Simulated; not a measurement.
# Photoemission of Si(111) with OH, part 3 of 4

Aim: core-level components, unfolded bands and work function of Si(111) with OH.

DFT, PBE, plane-wave PAW, scalar-relativistic; PAW set soft_1 (the session's first sound run).

So far, gap on the k-mesh (eV): step 2 (relaxation) 0.930.

## 3. Layer-resolved bands, DOS and potential (continued)

Maxima picked by a test of local sharpness, so broad peaks and shoulders can be missing; peaks within 0.45 eV of a curve's cut are left out. Valence peaks, by row:

| photon energy (eV) | binding energy (eV) | height (% of the maximum within 13 eV) | main shell | its share (%) |
| --- | --- | --- | --- | --- |
| 21.2 | 9.344 | 30.7 | O 2p | 68.56 |
| 21.2 | 8.044 | 38.67 | O 2p | 70.83 |
| 21.2 | 6.444 | 25.37 | O 2p | 59.6 |
| 21.2 | 4.094 | 100 | O 2p | 85.49 |
| 21.2 | 2.944 | 39.43 | O 2p | 72.37 |
| 21.2 | 2.244 | 28.31 | O 2p | 69.37 |
| 21.2 | 1.794 | 33.06 | O 2p | 65.43 |
| 21.2 | 0.4438 | 6.23 | O 2p | 58.87 |
| 60 | 20.59 | 19.1 | O 2s | 87.85 |
| 60 | 9.344 | 29.27 | O 2p | 76.52 |
| 60 | 8.044 | 35.95 | O 2p | 81.08 |
| 60 | 6.444 | 24.25 | O 2p | 66.36 |
| 60 | 4.094 | 100 | O 2p | 90.94 |
| 60 | 2.944 | 40.04 | O 2p | 75.82 |
| 60 | 2.244 | 31.33 | O 2p | 66.68 |
| 60 | 1.794 | 36.63 | O 2p | 62.83 |
| 60 | 0.4438 | 8.01 | Si 3p | 48.93 |
| 1487 | 20.59 | 89.44 | O 2s | 95.8 |
| 1487 | 9.544 | 100 | Si 3s | 92.91 |
| 1487 | 8.044 | 74.4 | Si 3s | 84.13 |
| 1487 | 6.494 | 84.65 | Si 3s | 78.7 |
| 1487 | 5.244 | 48.24 | Si 3s | 61.92 |
| 1487 | 4.094 | 60.36 | Si 3s | 46.24 |
| 1487 | 2.944 | 51.54 | Si 3p | 51.19 |
| 1487 | 2.294 | 47.36 | Si 3p | 58.25 |
| 1487 | 1.794 | 57.02 | Si 3p | 62.88 |
| 1487 | 1.044 | 21.03 | Si 3p | 81.71 |
| 1487 | 0.4438 | 12.54 | Si 3p | 82.59 |
| 8048 | 20.59 | 49.27 | O 2s | 93.64 |
| 8048 | 9.544 | 100 | Si 3s | 98.68 |
| 8048 | 8.044 | 69.56 | Si 3s | 95.47 |
| 8048 | 6.494 | 77.14 | Si 3s | 93.01 |
| 8048 | 4.094 | 35 | Si 3s | 83.48 |
| 8048 | 2.944 | 26.48 | Si 3s | 80.18 |
| 8048 | 2.294 | 21.87 | Si 3s | 76.38 |
| 8048 | 1.844 | 24.66 | Si 3s | 74.1 |

From the valence-band maximum. The planar mean, electrostatic potential by z:

z (Å), planar mean, electrostatic potential (eV) and a bar from the least value:
```
      0.0        4.4 ##############################
      0.5        4.4 ##############################
      1.0        4.5 ##############################
      1.5        4.5 ##############################
      2.0        4.5 ##############################
      2.5        4.5 ##############################
      3.0        4.5 ##############################
      3.5        4.5 ##############################
      4.0        4.5 ##############################
      4.5        4.5 ##############################
      5.0        4.5 ##############################
      5.5        4.5 ##############################
      6.0        4.3 ##############################
      6.5        3.8 #############################
      7.0        2.1 #########################
      7.5        1.6 ########################
      8.0       -3.9 #############
      8.5       -7.7 #####
      9.0       -9.6 #
      9.5       -5.6 #########
     10.0       -0.2 ####################
     10.5        1.8 #########################
     11.0       -2.2 ################
     11.5       -6.5 ########
     12.0      -10.2 
     12.5       -6.5 #######
     13.0       -2.2 ################
     13.5        1.8 #########################
     14.0       -0.1 #####################
     14.5       -5.5 ##########
     15.0       -9.4 ##
     15.5       -7.8 #####
     16.0       -4.3 ############
     16.5        1.2 #######################
     17.0       -0.4 ####################
     17.5       -1.0 ###################
     18.0        2.7 ##########################
     18.5        4.1 #############################
     19.0        4.3 ##############################
     19.5        4.3 ##############################
     20.0        4.3 ##############################
     20.5        4.3 ##############################
     21.0        4.3 ##############################
     21.5        4.3 ##############################
     22.0        4.3 ##############################
     22.5        4.3 ##############################
     23.0        4.3 ##############################
     23.5        4.3 ##############################
     24.0        4.3 ##############################
```

The intensity has structure finer than the step of the table below, so its rows give means over 1 eV, whole bins alone (the curve runs from -22.5 to 1.38 eV). Peaks (eV: height): O K -8.1: 31.4, -4.1: 99.9; O K, E along x -8.0: 33.2, -4.2: 85.4; O K, E along y -4.0: 157; O K, E along z -9.3: 50.4, -8.1: 49.5, -4.5: 75.7; Si K-beta -1.8: 99.8.

Shapes are the site's partial DOS without matrix elements, which overweights lines from ligand s bands. The intensity by emission energy less the core level's binding energy, zero at the valence-band maximum; means over each step; 7 of 9 lines; values in % of the unpolarised maximum:

| emission energy less the core level's binding energy (eV) | O K | O K, E along x | O K, E along y | O K, E along z | Si K-beta | Si K-beta, E along x | Si K-beta, E along y |
| --- | --- | --- | --- | --- | --- | --- | --- |
| -22 | 0.506 | 0.930 | 0.347 | 0.240 | 0.681 | 0.256 | 0.254 |
| -21 | 1.08 | 2.15 | 0.737 | 0.364 | 1.25 | 0.330 | 0.325 |
| -20 | 0.973 | 1.88 | 0.660 | 0.378 | 1.16 | 0.359 | 0.354 |
| -19 | 0.506 | 0.835 | 0.342 | 0.341 | 0.707 | 0.367 | 0.364 |
| -18 | 0.382 | 0.516 | 0.254 | 0.377 | 0.564 | 0.413 | 0.411 |
| -17 | 0.382 | 0.443 | 0.245 | 0.458 | 0.567 | 0.492 | 0.488 |
| -16 | 0.439 | 0.459 | 0.269 | 0.587 | 0.645 | 0.607 | 0.603 |
| -15 | 0.549 | 0.537 | 0.317 | 0.794 | 0.796 | 0.783 | 0.776 |
| -14 | 0.745 | 0.688 | 0.396 | 1.15 | 1.06 | 1.08 | 1.06 |
| -13 | 1.13 | 0.978 | 0.531 | 1.88 | 1.61 | 1.66 | 1.64 |
| -12 | 2.13 | 1.66 | 0.808 | 3.92 | 3.11 | 3.24 | 3.19 |
| -11 | 5.62 | 3.88 | 1.61 | 11.4 | 6.99 | 7.45 | 7.32 |
| -10 | 16.4 | 11.5 | 4.17 | 33.5 | 12.3 | 13.5 | 13.1 |
| -9 | 24.0 | 19.8 | 7.06 | 45.1 | 14.8 | 16.0 | 15.3 |
| -8 | 26.9 | 28.6 | 10.4 | 41.8 | 16.9 | 16.4 | 16.2 |
| -7 | 17.0 | 25.1 | 10.9 | 14.8 | 24.5 | 23.9 | 24.9 |
| -6 | 23.6 | 36.9 | 18.3 | 15.5 | 28.5 | 28.0 | 28.3 |
| -5 | 55.7 | 63.5 | 49.8 | 53.9 | 35.2 | 34.5 | 34.2 |
| -4 | 87.0 | 73.8 | 134 | 53.0 | 62.9 | 59.2 | 63.2 |
| -3 | 36.0 | 30.8 | 60.8 | 16.5 | 81.1 | 83.2 | 81.3 |
| -2 | 22.9 | 20.2 | 39.4 | 9.03 | 94.7 | 96.9 | 94.5 |
| -1 | 9.33 | 8.42 | 16.4 | 3.18 | 53.9 | 62.8 | 63.0 |
| 0 | 2.60 | 2.45 | 4.23 | 1.12 | 17.2 | 21.9 | 22.7 |

Sums over each group's atoms; left-over states aren't shared out by site. Site centres, by row:

| group | element | shell | occupied states | centre of occupied part (eV) | centre up to the window's top (eV) |
| --- | --- | --- | --- | --- | --- |
| adsorbate | O | 2s | 6.602 | -18.8 | -16.97 |
| adsorbate | O | 2p | 20.27 | -5.443 | -5.12 |
| adsorbate | H | 1s | 2.309 | -13.72 | -7.741 |
| layer 1 | Si | 3s | 4.534 | -8.821 | -5.762 |
| layer 1 | Si | 3p | 9.144 | -5.281 | -1.986 |
| layer 2 | Si | 3s | 4.912 | -7.826 | -5.501 |
| layer 2 | Si | 3p | 11.45 | -3.566 | -1.536 |
| layer 3 | Si | 3s | 4.837 | -8.059 | -5.215 |
| layer 3 | Si | 3p | 11.01 | -3.837 | -1.368 |
| middle | Si | 3s | 4.832 | -8.059 | -5.101 |
| middle | Si | 3p | 11.02 | -3.826 | -1.325 |
| other layers | Si | 3s | 9.522 | -8.2 | -5.323 |
| other layers | Si | 3p | 21.88 | -3.796 | -1.326 |
| other layers | H | 1s | 4.111 | -5.238 | -3.02 |

Window up to 4.6 eV. Shell moments, by row:

| element | shell | occupied states an atom | centre of occupied part (eV) | rms width of occupied part (eV) | centre up to the window's top (eV) | rms width up to the window's top (eV) |
| --- | --- | --- | --- | --- | --- | --- |
| O | 2s | 1.651 | -18.8 | 4.927 | -16.97 | 7.664 |
| O | 2p | 5.067 | -5.443 | 2.771 | -5.12 | 3.169 |
| H | 1s | 0.8024 | -8.289 | 5.923 | -4.851 | 7.322 |
| Si | 3s | 1.193 | -8.187 | 2.756 | -5.365 | 5.404 |
| Si | 3p | 2.687 | -3.978 | 2.92 | -1.468 | 4.177 |

Recipe: projected DOS times atomic cross section and asymmetry factor (linear light, 0° from the polarisation), occupied states only, Fermi edge at 300 K, a Lorentzian width of 0.05 eV growing by 0.08 eV per eV of binding energy, and a resolution of 0.1 eV. Each atom is damped by exp[−depth/(λ cos θ)], θ = 0° from the normal, λ from the universal curve. Curves are cut 10 eV under the photon energy, above any shell that the free atom's threshold puts out of reach, or at the lower edge of the window: 11.2 eV at 21.2 eV, 22.5 eV at 60 eV, 22.5 eV at 1486.7 eV and 22.5 eV at 8047.8 eV. Matrix elements of the solid and inelastic losses aren't modelled, nor non-dipole terms, which matter above 3 keV.

How the area divides among the shells (%):

| shell | 21.2 eV | 60 eV | 1486.7 eV | 8047.8 eV |
| --- | --- | --- | --- | --- |
| O 2s | 0.0 | 12.3 | 28.3 | 20.1 |
| O 2p | 75.4 | 69.6 | 3.0 | 0.3 |
| H 1s | 12.5 | 1.2 | 0.1 | 0.0 |
| Si 3s | 4.7 | 6.6 | 55.0 | 76.9 |
| Si 3p | 7.4 | 10.3 | 13.6 | 2.6 |

Regions along c: top from 15.2 to 21.7 Å, middle from 9.8 to 14.9 Å, bottom from 3.0 to 9.5 Å.

States with weight above 0.08 nearest the zero at K of the zone, within the window kept, -7.1 to 4.2 eV (levels that the program groups as degenerate share a row):

| E (eV) | weight, total | weight, top | weight, middle | weight, bottom |
| --- | --- | --- | --- | --- |
| -4.25 | 1.00 | 0.26 | 0.33 | 0.35 |
| -4.02 | 1.00 | 0.20 | 0.13 | 0.60 |
| -3.43 | 1.00 | 0.06 | 0.41 | 0.48 |
| -3.26 | 1.00 | 0.46 | 0.39 | 0.09 |
| -2.37 | 1.00 | 0.14 | 0.58 | 0.23 |
| -2.08 | 1.00 | 0.34 | 0.55 | 0.07 |
| 2.00 | 1.00 | 0.18 | 0.69 | 0.11 |
| 2.54 | 1.00 | 0.09 | 0.53 | 0.32 |
| 2.68 | 1.00 | 0.14 | 0.54 | 0.26 |
| 4.08 | 1.00 | 0.25 | 0.43 | 0.27 |

States with weight above 0.08 nearest the zero at Γ of the zone, within the window kept, -7.1 to 4.2 eV (levels that the program groups as degenerate share a row):

| E (eV) | weight, total | weight, top | weight, middle | weight, bottom |
| --- | --- | --- | --- | --- |
| -1.78 | 1.00 | 0.16 | 0.56 | 0.26 |
| -1.02 | 1.00 | 0.05 | 0.71 | 0.19 |
| -1.00 | 1.00 | 0.03 | 0.70 | 0.22 |
| -0.55 | 1.00 | 0.17 | 0.26 | 0.47 |
| -0.48 | 1.00 | 0.11 | 0.29 | 0.51 |
| -0.10 | 1.00 | 0.25 | 0.48 | 0.18 |
| 0.00 | 1.00 | 0.32 | 0.46 | 0.11 |
| 1.41 | 1.00 | 0.42 | 0.46 | 0.06 |
| 1.80 | 1.00 | 0.07 | 0.55 | 0.32 |
| 2.22 | 1.00 | 0.04 | 0.50 | 0.42 |

States with weight above 0.08 nearest the zero at M of the zone, within the window kept, -7.1 to 4.2 eV (levels that the program groups as degenerate share a row):

| E (eV) | weight, total | weight, top | weight, middle | weight, bottom |
| --- | --- | --- | --- | --- |
| -2.91 | 1.00 | 0.24 | 0.54 | 0.19 |
| -2.59 | 1.00 | 0.04 | 0.69 | 0.23 |
| -2.08 | 1.00 | 0.18 | 0.57 | 0.20 |
| -1.90 | 1.00 | 0.17 | 0.31 | 0.44 |
| -1.32 | 1.00 | 0.30 | 0.47 | 0.13 |
| 0.93 | 1.00 | 0.10 | 0.69 | 0.16 |
| 1.54 | 1.00 | 0.15 | 0.48 | 0.32 |
| 1.58 | 1.00 | 0.22 | 0.31 | 0.35 |
| 2.05 | 1.00 | 0.18 | 0.55 | 0.19 |
| 2.94 | 1.00 | 0.22 | 0.54 | 0.22 |

The largest force component on a free atom is 0.017 eV/Å, so the atoms are at rest for these settings too.

## 4. Z+1 stand-in on atom 9

System of this step: Si23PH8O4. The cell holds 36 atoms: 8 H, 4 O, 1 P and 23 Si. Cell: a = 7.679 Å, b = 7.679 Å, c = 24.634 Å, α = 90.0°, β = 90.0°, γ = 60.0°. It derives from Si. Regions: ad, 8 atoms (4 O and 4 H); L1, 4 atoms (1 P and 3 Si); L2, 4 atoms (4 Si); L3, 4 atoms (4 Si); mid, 4 atoms (4 Si); rest, 12 atoms (8 Si and 4 H). Vacuum lies along c.

An atom with a screened core hole acts much like the next element, so total energies with that element on different sites give core-level shifts.

input.yaml reads:

```yaml
crystal:
  lattice:
    - [7.6791796437, 0.0, 0.0]
    - [3.8395898218, 6.6503646517, 0.0]
    - [0.0, 0.0, 24.6337769138]
  atoms:
    - { symbol: H, position: [0.0538299551, 0.0501956295, 0.7186085187] }
    - { symbol: H, position: [0.5538299551, 0.0501956295, 0.7186085187] }
    - { symbol: H, position: [0.0538299551, 0.5501956295, 0.7186085187] }
    - { symbol: H, position: [0.5538299551, 0.5501956295, 0.7186085187] }
    - { symbol: O, position: [-0.0118013152, -0.0125516255, 0.6996814812] }
    - { symbol: O, position: [0.4881986848, -0.0125516255, 0.6996814812] }
    - { symbol: O, position: [-0.0118013152, 0.4874483745, 0.6996814812] }
    - { symbol: O, position: [0.4881986848, 0.4874483745, 0.6996814812] }
    - { symbol: P, position: [-0.0021119165, -0.0036261517, 0.6313534155] }
    - { symbol: Si, position: [0.4978880835, -0.0036261517, 0.6313534155] }
    - { symbol: Si, position: [-0.0021119165, 0.4963738483, 0.6313534155] }
    - { symbol: Si, position: [0.4978880835, 0.4963738483, 0.6313534155] }
    - { symbol: Si, position: [0.8316492104, 0.330243596, 0.5994344343] }
    - { symbol: Si, position: [0.3316492104, 0.330243596, 0.5994344343] }
    - { symbol: Si, position: [0.8316492104, 0.830243596, 0.5994344343] }
    - { symbol: Si, position: [0.3316492104, 0.830243596, 0.5994344343] }
    - { symbol: Si, position: [0.8336799645, 0.3330989686, 0.5034236864] }
    - { symbol: Si, position: [0.3336799645, 0.3330989686, 0.5034236864] }
    - { symbol: Si, position: [0.8336799645, 0.8330989686, 0.5034236864] }
    - { symbol: Si, position: [0.3336799645, 0.8330989686, 0.5034236864] }
    - { symbol: Si, position: [0.1669937934, 0.1664838496, 0.4710523311] }
    - { symbol: Si, position: [0.6669937934, 0.1664838496, 0.4710523311] }
    - { symbol: Si, position: [0.1669937934, 0.6664838496, 0.4710523311] }
    - { symbol: Si, position: [0.6669937934, 0.6664838496, 0.4710523311] }
    - { symbol: Si, position: [0.166666667, 0.166666667, 0.375247085] }
    - { symbol: Si, position: [0.666666667, 0.166666667, 0.375247085] }
    - { symbol: Si, position: [0.166666667, 0.666666667, 0.375247085] }
    - { symbol: Si, position: [0.666666667, 0.666666667, 0.375247085] }
    - { symbol: Si, position: [0.0, 0.0, 0.343430893] }
    - { symbol: Si, position: [0.5, 0.0, 0.343430893] }
    - { symbol: Si, position: [0.0, 0.5, 0.343430893] }
    - { symbol: Si, position: [0.5, 0.5, 0.343430893] }
    - { symbol: H, position: [0.0, 0.0, 0.284162677] }
    - { symbol: H, position: [0.5, 0.0, 0.284162677] }
    - { symbol: H, position: [0.0, 0.5, 0.284162677] }
    - { symbol: H, position: [0.5, 0.5, 0.284162677] }
kpoints:
  mp_grid: { grid: [3, 3, 1] }
scf:
  occupations: { method: fermi_dirac, width: 0.02 }
  n_extra_bands: 27
hamiltonian:
  xc: pbe
  pseudopotentials: { kind: paw, paw: { folder: soft_1 } }
output:
  forces: true
  write_potential: true
  volumetric_format: []
efield:
  axis: 3
  dipole_correction: true
```

On the command line:

```console
> dft run input.yaml --threads 4 --pin off --max-ram 11264MiB --backend cpu --events-out ev --progress --plain --runs-dir out
```

Numbers of over 12 decimals in the logs are rounded to 6 here.

The program printed:

```text
[...]
Crystal: 36 atoms, lattice volume = 1258.031 Å³
Basis set: ecut = 420 eV, 24545 PW (Γ), exchange–correlation on 108×108×360 points (8 copies of the dense FFT grid, shifted against one another)
Bands: 92, of which v1, the nominal top of the filled ones, is band 65 counted from 1 (64 counted from 0)
Symmetry: 1 space group operations
[...]
k-points: 5 of 9 (time reversal used)
[...]
SCF iter   1: F=—  HF=-17785.672192 eV  |F-HF|=—  |Δ(HF+E_count)|=         —  Δρ=5.36e-2  dr2=3.51e1  ethr=3.10e-3  p=0.000 e·Å  D=2.58e-7 V/Å  ΔV_dip=-0.00 eV  dr2_dipole=1.90e-1  V_vac-E_F(+/−)=5.53/5.53 eV  ⟨swp⟩=9.2  Hψ=2676  notcnv=0  defer=45
[...]
SCF iter  15: F=-17776.033713 eV  HF=-17776.033713 eV  |F-HF|=3.07e-8  |Δ(HF+E_count)|=   6.84e-9  Δρ=1.33e-6  dr2=4.61e-8  ethr=7.75e-11  p=0.166 e·Å  D=2.39e-2 V/Å  ΔV_dip=-0.59 eV  dr2_dipole=2.74e-10  V_vac-E_F(+/−)=3.09/3.68 eV  ⟨swp⟩=29.0  Hψ=5422  notcnv=0
SCF 1 converged in 15 iterations: F = -17776.033713 eV  dr2 = 4.61e-8
[...]
SCF converged after 15 iterations
Free energy (F): -17776.033713 eV
[...]
Internal energy: -17776.011462 eV  (E = F + TS)
E sigma→0 (E₀):  -17776.022587 eV
Entropy (-TS):   -0.022250 eV (-0.618 meV/atom)
Fermi energy:    1.031696 eV
Dipole field:    D = 0.023953 V/Å  (p = 0.166529 e·Å, saw-weighted, corrected)
Work function:   Φ+ = 3.0862 eV   Φ− = 3.6762 eV
[...]
--- Forces (eV/Å), atoms counted from 1 ---
  atom   1  H      0.27045552     0.15218226    -0.20032424
  atom   2  H     -0.03074297     0.00196942    -0.04123870
  atom   3  H     -0.01523568    -0.02547043    -0.04143908
  atom   4  H     -0.00351059     0.00056441    -0.02320825
  atom   5  O     -0.35153600    -0.20395333    -0.72066714
  atom   6  O     -0.00806062    -0.04583660     0.10991434
  atom   7  O     -0.03894912     0.00878277     0.10969426
  atom   8  O      0.04280743     0.01864382     0.10109673
  atom   9  P      0.08775534     0.05325604    -0.28912467
  atom  10  Si     0.00571439     0.18804693    -0.02276020
  atom  11  Si     0.16310614    -0.07990698    -0.01920334
  atom  12  Si    -0.21781842    -0.11785046     0.02213580
  atom  13  Si     0.05620087     0.09306595     0.19473005
  atom  14  Si    -0.00222302    -0.00397616    -0.02335256
  atom  15  Si    -0.10170655    -0.05600709     0.24771904
  atom  16  Si     0.11056336     0.00337357     0.19625061
  atom  17  Si    -0.01434483    -0.19964554    -0.13997700
  atom  18  Si    -0.02042076    -0.01151749    -0.05441357
  atom  19  Si     0.16563866     0.09667882    -0.12187199
  atom  20  Si    -0.18129170     0.08915237    -0.13881332
  atom  21  Si     0.05111684     0.02909562     0.11714688
  atom  22  Si    -0.01646952     0.02114535     0.11179708
  atom  23  Si     0.01041118    -0.02403821     0.11156191
  atom  24  Si     0.01938765     0.01118851     0.40773068
  atom  25  Si    -0.02036599    -0.01458998    -0.08765353
  atom  26  Si     0.01837909    -0.01122594    -0.08494475
  atom  27  Si     0.00191678     0.01680637    -0.08470938
  atom  28  Si     0.00254144    -0.00111971    -0.14997280
  atom  29  Si     0.00229210     0.00245408     0.87562350
  atom  30  Si    -0.00000884     0.04225106     0.90486419
  atom  31  Si     0.03560704    -0.01968694     0.90491709
  atom  32  Si    -0.03289277    -0.01812888     0.90491939
  atom  33  H      0.00230480     0.00064879    -0.77403485
  atom  34  H      0.00242547    -0.01725720    -0.76745170
  atom  35  H     -0.01335482     0.00984438    -0.76744243
  atom  36  H      0.02030654     0.01105905    -0.76747041
  max |Σ_I F_I| component: 2.77e-5 eV/Å
--- Band table (eV; the first three rows and the last of 5) ---
  k-point 0: bands = [... 61 lower, -0.4336, -0.0348, 0.0007, 0.5917, 1.0395, 1.0490, 1.1783, 1.3051, ... 23 higher]
  k-point 1: bands = [... 61 lower, -1.1277, -0.9040, -0.4109, 1.0228, 1.4211, 1.5872, 1.8415, 1.9621, ... 23 higher]
  k-point 2: bands = [... 61 lower, -1.1262, -0.8999, -0.4092, 1.0250, 1.4210, 1.5883, 1.8433, 1.9606, ... 23 higher]
  k-point 4: bands = [... 61 lower, -1.3578, -1.3109, -1.2742, 1.6355, 2.0026, 2.1308, 2.2544, 2.5213, ... 23 higher]
```

Wall time 52 s (4 threads of Intel Xeon at 2.50GHz (Skylake/Cascade Lake), shared host); peak memory 2.5 GiB.

This run has no spin polarisation although its electron count is odd.

Numbers from this step:

```
free energy             : -17776.0337 eV
energy at zero smearing : -17776.0226 eV
smearing term TS        : 0.02225 eV
Fermi energy            : 1.032 eV
symmetry operations     : 1
```

## 5. Z+1 stand-in on atom 12

System of this step: Si23PH8O4. The cell holds 36 atoms: 8 H, 4 O, 23 Si and 1 P. Cell: a = 7.679 Å, b = 7.679 Å, c = 24.634 Å, α = 90.0°, β = 90.0°, γ = 60.0°. It derives from Si. Regions: ad, 8 atoms (4 O and 4 H); L1, 4 atoms (3 Si and 1 P); L2, 4 atoms (4 Si); L3, 4 atoms (4 Si); mid, 4 atoms (4 Si); rest, 12 atoms (8 Si and 4 H). Vacuum lies along c.

The same swap on atom 12.

input.yaml: that of step 4 with these lines changed.

```diff
@@ -14,6 +14,6 @@
     - { symbol: O, position: [0.4881986848, 0.4874483745, 0.6996814812] }
-    - { symbol: P, position: [-0.0021119165, -0.0036261517, 0.6313534155] }
+    - { symbol: Si, position: [-0.0021119165, -0.0036261517, 0.6313534155] }
     - { symbol: Si, position: [0.4978880835, -0.0036261517, 0.6313534155] }
     - { symbol: Si, position: [-0.0021119165, 0.4963738483, 0.6313534155] }
-    - { symbol: Si, position: [0.4978880835, 0.4963738483, 0.6313534155] }
+    - { symbol: P, position: [0.4978880835, 0.4963738483, 0.6313534155] }
     - { symbol: Si, position: [0.8316492104, 0.330243596, 0.5994344343] }
```

The program printed:

```text
[...]
Crystal: 36 atoms, lattice volume = 1258.031 Å³
Basis set: ecut = 420 eV, 24545 PW (Γ), exchange–correlation on 108×108×360 points (8 copies of the dense FFT grid, shifted against one another)
Bands: 92, of which v1, the nominal top of the filled ones, is band 65 counted from 1 (64 counted from 0)
Symmetry: 1 space group operations
[...]
k-point 1: bands = [... 61 lower, -1.1277, -0.9040, -0.4109, 1.0228, 1.4211, 1.5872, 1.8415, 1.9621, ... 23 higher]
  k-point 2: bands = [... 61 lower, -1.1262, -0.8999, -0.4092, 1.0250, 1.4210, 1.5883, 1.8433, 1.9606, ... 23 higher]
  k-point 4: bands = [... 61 lower, -1.3578, -1.3109, -1.2742, 1.6355, 2.0026, 2.1308, 2.2544, 2.5213, ... 23 higher]
[key lines of the parts left out:]
SCF converged after 15 iterations
Free energy (F): -17776.033713 eV
Fermi energy:    1.031694 eV
Dipole field:    D = 0.023954 V/Å  (p = 0.166538 e·Å, saw-weighted, corrected)
Work function:   Φ+ = 3.0862 eV   Φ− = 3.6763 eV
```

The job ended after 51 s (4 threads; peak memory 2.6 GiB; 3.2 min of CPU time).

(Continued in part 4 of 4.)

[Logs are printed without paths, hosts, clocks, repeated set-up lines and the standing remarks that a program may print on its own settings, such as how far it seeks lower states.]

[Hosts, paths, dates, database ids (printed as entryN), source tags and the programs' standing remarks are cut or masked in the printed files.]

[Maps of the electrostatic potential energy from the program leave out the sawtooth potential of an applied field or a dipole correction, so their vacuum need not be flat; work functions include it.]
